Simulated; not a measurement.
# The stack of graphene under Cl-CC-Cl chair, shifted by two thirds of the diagonal under a gate, part 2 of 2

How does the stack of graphene under Cl-CC-Cl chair, shifted by two thirds of the diagonal take up charge from its gate?

Plane-wave DFT, PBE-D3(BJ), built-in PAW.

So far. Step 9 (Gated layer, added electrons -6×10¹³ per cm²): Against the uncharged case this takes -3.56 V.

### Step 11. Relaxing the charged layer, added electrons -6×10¹³ per cm²

This step: plane-wave DFT, PBE-D3(BJ), built-in PAW.

The charged layer is pulled towards the gate and its bonds change, so the atoms are relaxed with one height held.

The input, input.yaml:

```yaml
crystal:
  lattice:
    - [2.6868951133, 0.0, 0.0]
    - [-1.3434475566, 2.3269194254, 0.0]
    - [0.0, 0.0, 44.490489245]
  atoms:
    - { symbol: C, position: [0.6666666667, 0.3333333333, 0.4191907151] }
    - { symbol: C, position: [0.3333333333, 0.6666666667, 0.4191938192] }
    - { symbol: Cl, position: [0.3333333333, 0.6666666667, 0.4909728134] }
    - { symbol: C, position: [0.3333333333, 0.6666666667, 0.5303274908] }
    - { symbol: C, position: [0.0, 0.0, 0.5413242944] }
    - { symbol: Cl, position: [0.0, 0.0, 0.5808092849] }
  periodic: [true, true, false]
  symmetry: { detect: true }
total_charge: 0.037513
kpoints:
  mp_grid: { grid: [24, 24, 1] }
hamiltonian:
  xc: pbe
  dispersion: d3bj
scf:
  occupations: { method: fermi_dirac, width: 0.05 }
  convergence: { dr2_threshold: 1.0e-09 }
relax:
  f_tol: 0.003
  max_steps: 50
  constraints: [{ site: 3, fix: z }]
external_charges:
  - { charge: 0, barrier: 10, axis: 3, height: 28.34, sigma: 0.25 }
  - { charge: -0.037513, axis: 3, height: 29.84, sigma: 0.33 }
output:
  write_potential: true
  write_density: true
  volumetric_format: npy
```

On the command line:

```sh
> dft run input.yaml --threads 4 --pin off --max-ram 12288MiB --backend cpu --events-out ev --progress --plain --runs-dir out
```

The job ended after 41 s (4 threads of Arm Neoverse V1, shared host; peak memory 0.68 GiB).

Step by step:

| step | energy less that of the first step (eV) | largest force component (eV/Å) |
| --- | --- | --- |
| 1 | 0.0000 | 0.1444 |
| 2 | -0.0002 | 0.0822 |
| 3 | -0.0004 | 0.0151 |
| 4 | -0.0004 | 0.0055 |
| 5 | -0.0004 | 0.0001 |

The run keeps the 6 symmetry operations that it works with, so distortions that break them were not tested.

The relaxed structure:

```xyz
6
Lattice="2.6869 0.0000 0.0000 -1.3434 2.3269 0.0000 0.0000 0.0000 44.4905" Properties=species:S:1:pos:R:3
C     1.3434    0.7756   18.6422
C     0.0000    1.5513   18.6423
Cl    0.0000    1.5513   21.8429
C     0.0000    1.5513   23.5945
C     0.0000    0.0000   24.0862
Cl    0.0000    0.0000   25.8369
```

This step gave:

| Item | Value |
| --- | --- |
| energy at zero smearing | -3159.0087 eV |
| potential beyond the upper barrier and gate, less the barrier, from the Fermi level | 5.974 eV |

The relaxation took 5 steps and lowered the energy by 4.1e-4 eV; the largest force on the free atoms ends at 1.0e-4 eV/Å.

### Step 12. Relaxing the charged layer, added electrons 6×10¹³ per cm²

input.yaml, as its differences from that of step 11:

```diff
@@ -14,3 +14,3 @@
   symmetry: { detect: true }
-total_charge: 0.037513
+total_charge: -0.037513
 kpoints:
@@ -29,3 +29,3 @@
   - { charge: 0, barrier: 10, axis: 3, height: 28.34, sigma: 0.25 }
-  - { charge: -0.037513, axis: 3, height: 29.84, sigma: 0.33 }
+  - { charge: 0.037513, axis: 3, height: 29.84, sigma: 0.33 }
 output:
```

Run time: 39 s. Hardware: 4 threads; peak memory 0.69 GiB.

Relaxation path:

| step | energy less that of the first step (eV) | largest force component (eV/Å) |
| --- | --- | --- |
| 1 | 0.0000 | 0.1946 |
| 2 | -0.0004 | 0.0974 |
| 3 | -0.0006 | 0.0285 |
| 4 | -0.0007 | 0.0032 |
| 5 | -0.0007 | 0.0009 |

Forces are held to the 6 operations that the run works with; a distortion that breaks them can't arise in this run.

Final coordinates:

```xyz
6
Lattice="2.6869 0.0000 0.0000 -1.3434 2.3269 0.0000 0.0000 0.0000 44.4905" Properties=species:S:1:pos:R:3
C     1.3434    0.7756   18.6483
C     0.0000    1.5513   18.6484
Cl    0.0000    1.5513   21.8416
C     0.0000    1.5513   23.5945
C     0.0000    0.0000   24.0787
Cl    0.0000    0.0000   25.8434
```

This step gave:

* energy at zero smearing: -3159.1919 eV
* potential beyond the upper barrier and gate, less the barrier, from the Fermi level: -0.9416 eV

The relaxation took 5 steps and lowered the energy by 6.6e-4 eV; the largest force on the free atoms ends at 8.8e-4 eV/Å.

### Step 13. A changed input

This step: plane-wave DFT, PBE-D3(BJ), built-in PAW, but for the change named below.

A run with a changed input: it repeats the earlier run at 0.5 × 10¹³ added electrons per cm² with scf.convergence.dr2_threshold from 1e-10 to 1e-05 and magnetization to spin_polarized: true.

The input, input.yaml:

```yaml
crystal:
  lattice:
    - [2.6868951133, 0.0, 0.0]
    - [-1.3434475566, 2.3269194254, 0.0]
    - [0.0, 0.0, 44.490489245]
  atoms:
    - { symbol: C, position: [0.6666666667, 0.3333333333, 0.4191907151], spin: 3.0 }
    - { symbol: C, position: [0.3333333333, 0.6666666667, 0.4191938192], spin: 2.0 }
    - { symbol: Cl, position: [0.3333333333, 0.6666666667, 0.4909728134], spin: 1.0 }
    - { symbol: C, position: [0.3333333333, 0.6666666667, 0.5303274908], spin: 1.0 }
    - { symbol: C, position: [0.0, 0.0, 0.5413242944], spin: 1.0 }
    - { symbol: Cl, position: [0.0, 0.0, 0.5808092849], spin: 1.0 }
  periodic: [true, true, false]
  symmetry: { detect: true }
total_charge: -0.003126
kpoints:
  mp_grid: { grid: [114, 114, 1] }
  band_path:
    path: [[0, 0, 0], [0.5, 0, 0], [0.33333333, 0.33333333, 0], [0, 0, 0]]
    npoints: 16
hamiltonian:
  xc: pbe
  dispersion: d3bj
scf:
  occupations: { method: fermi_dirac, width: 0.02585 }
  convergence: { dr2_threshold: 1.0e-05 }
output:
  forces: true
  eigenvalues: true
  write_potential: true
  write_density: true
  volumetric_format: npy
external_charges:
  - { charge: 0, barrier: 10, axis: 3, height: 28.34, sigma: 0.25 }
  - { charge: 0.003126, axis: 3, height: 29.84, sigma: 0.33 }
magnetization:
  spin_polarized: true
```

It took 19 min on 4 threads; peak memory 10 GiB; 76 min of CPU time.

| quantity | this run | earlier run | difference |
| --- | --- | --- | --- |
| potential beyond the upper barrier and gate, less the barrier, from the Fermi level (eV) | 2.133 | 2.133 | 0 |

Nothing in the table moves by 0.01 in its unit. The run took 19 SCF cycles against 13.

The change did no harm here.

### Step 14. The same run with other settings

This step: plane-wave DFT, PBE-D3(BJ), built-in PAW.

An input spoilt on purpose, to show how the run answers: it repeats the earlier run at 0.5 × 10¹³ added electrons per cm² with accuracy to [1, 2], and scf.max_iter set to 75.

input.yaml, the sections that differ from step 13:

```yaml
crystal:
  lattice:
    - [2.6868951133, 0.0, 0.0]
    - [-1.3434475566, 2.3269194254, 0.0]
    - [0.0, 0.0, 44.490489245]
  atoms:
    - { symbol: C, position: [0.6666666667, 0.3333333333, 0.4191907151] }
    - { symbol: C, position: [0.3333333333, 0.6666666667, 0.4191938192] }
    - { symbol: Cl, position: [0.3333333333, 0.6666666667, 0.4909728134] }
    - { symbol: C, position: [0.3333333333, 0.6666666667, 0.5303274908] }
    - { symbol: C, position: [0.0, 0.0, 0.5413242944] }
    - { symbol: Cl, position: [0.0, 0.0, 0.5808092849] }
  periodic: [true, true, false]
  symmetry: { detect: true }
scf:
  occupations: { method: fermi_dirac, width: 0.02585 }
  convergence: { dr2_threshold: 1.0e-10 }
  max_iter: 75
accuracy: [1, 2]
# total_charge, kpoints, hamiltonian, output, external_charges: as in step 13
# magnetization: removed
```

Wall time 0.02 s (4 threads); peak memory 0.023 GiB.

The program refused the input before any cycle.

The program's message: “Error: YAML parse error: error: line 37 column 11: expected string scalar”

The fault put into the input: a value of the wrong type.

### Step 15. Summary of results

- gap with uncharged gates: none
- gate voltage at 6×10¹³ holes per cm²: -3.56 V
- gate voltage at 6×10¹³ electrons per cm²: +3.46 V
- total capacitance near 4×10¹³ holes per cm²: 2.70 µF/cm²

In words: Putting 6×10¹³ holes per cm² on the layer takes -3.56 V on the gate; how far the Fermi level moves against the bands is taken for single layers without spin and with an even electron count alone. Plates 4 Å apart would give 2.21 µF/cm² in vacuum; the computed total runs from 2.7 to 2.82 µF/cm². A value over that of the plates means that the screening charge has its centre outside the outer atoms; a low density of states works the other way. Few carriers sample few k-points, so the slopes at the lowest densities depend on the mesh and on the temperature. The gates are charged sheets behind model barriers, not atoms.

[Logs are printed without paths, hosts, clocks, repeated set-up lines and the standing remarks that a program may print on its own settings, such as how far it seeks lower states.]

[Hosts, paths, dates, database ids (printed as entryN), source tags and the programs' standing remarks are cut or masked in the printed files.]

[Maps of the electrostatic potential energy from the program leave out the sawtooth potential of an applied field or a dipole correction, so their vacuum need not be flat; planar profiles and work functions include it.]
